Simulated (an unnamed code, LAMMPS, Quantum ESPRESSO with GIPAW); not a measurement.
# From local structure to NMR parameters in Ge4K8S12

The model is a thiogermanate glass of 24 atoms, Ge4K8S12, relaxed by DFT.

| atom | surroundings | further | mean bond (Å) | bridge angle (°) |
| --- | --- | --- | --- | --- |
| S13 | bridging Ge-S-Ge | near 4 K | 2.351 | 133 |
| S14 | non-bridging Ge-S | near 4 K | 2.201 | - |
| S15 | non-bridging Ge-S | near 4 K | 2.139 | - |
| S16 | non-bridging Ge-S | near 5 K | 2.240 | - |
| S17 | non-bridging Ge-S | near 4 K | 2.170 | - |
| S18 | bridging Ge-S-Ge | near 4 K | 2.311 | 121 |
| S19 | non-bridging Ge-S | near 4 K | 2.197 | - |
| S20 | non-bridging Ge-S | near 4 K | 2.168 | - |
| S21 | bridging Ge-S-Ge | near 5 K | 2.315 | 119 |
| S22 | bridging Ge-S-Ge | near 3 K | 2.286 | 107 |
| S23 | non-bridging Ge-S | near 5 K | 2.203 | - |
| S24 | non-bridging Ge-S | near 4 K | 2.160 | - |

Estimate the calculated NMR parameters of the sites listed (PBE; shieldings by GIPAW, field gradients by a separate PAW run).

σ_iso holds no macroscopic shape term. C_Q is for 33S.

| atom | σ_iso (ppm) | span (ppm) | C_Q (MHz) | η_Q |
| --- | --- | --- | --- | --- |
| S13 | 293.3 | 286.0 | -24.9 | 0.78 |
| S14 | 306.0 | 335.8 | -27.4 | 0.14 |
| S15 | 364.4 | 329.7 | -29.7 | 0.03 |
| S16 | 304.4 | 382.9 | -26.6 | 0.10 |
| S17 | 311.4 | 380.7 | -29.7 | 0.09 |
| S18 | 266.0 | 263.5 | 23.7 | 0.96 |
| S19 | 322.2 | 325.3 | -27.6 | 0.07 |
| S20 | 323.7 | 327.2 | -28.7 | 0.06 |
| S21 | 287.4 | 230.7 | 23.8 | 0.91 |
| S22 | 224.5 | 185.6 | 26.5 | 0.68 |
| S23 | 323.9 | 311.8 | -28.7 | 0.12 |
| S24 | 303.2 | 388.4 | -28.8 | 0.16 |

The shares of structural units belong to this one small cell, cooled at 20 K/ps, and are not those of a real glass. The network was inherited from an oxide model and only relaxed after the swap, so homopolar bonds and edge-sharing tetrahedra are likely too rare. The k mesh (2×2×2, shifted) is coarse and was not converged for this cell.

Wall times in the study that this comes from, which may hold more runs than are used here (PBE, K2GeS3, 24 atoms, k-mesh 2×2×2), on shared hosts:

| program | run | cutoff | hardware | wall time |
| --- | --- | --- | --- | --- |
| unnamed code | SCF and fields at the nuclei | 420 eV | 4 threads of Arm Neoverse V1 | 20 s |

Each time is that of one step. Some steps read the files of earlier runs, which need not all be listed here.

[Hosts, paths, dates, database ids (printed as entryN), source tags and the programs' standing remarks are cut or masked in the printed files.]

[Where a shifted k mesh is named, it is that of the shielding runs; field gradients and relaxations by the unnamed code can have run on the unshifted mesh.]

[This study's Quantum ESPRESSO runs used a patched development version (8.0dev).]
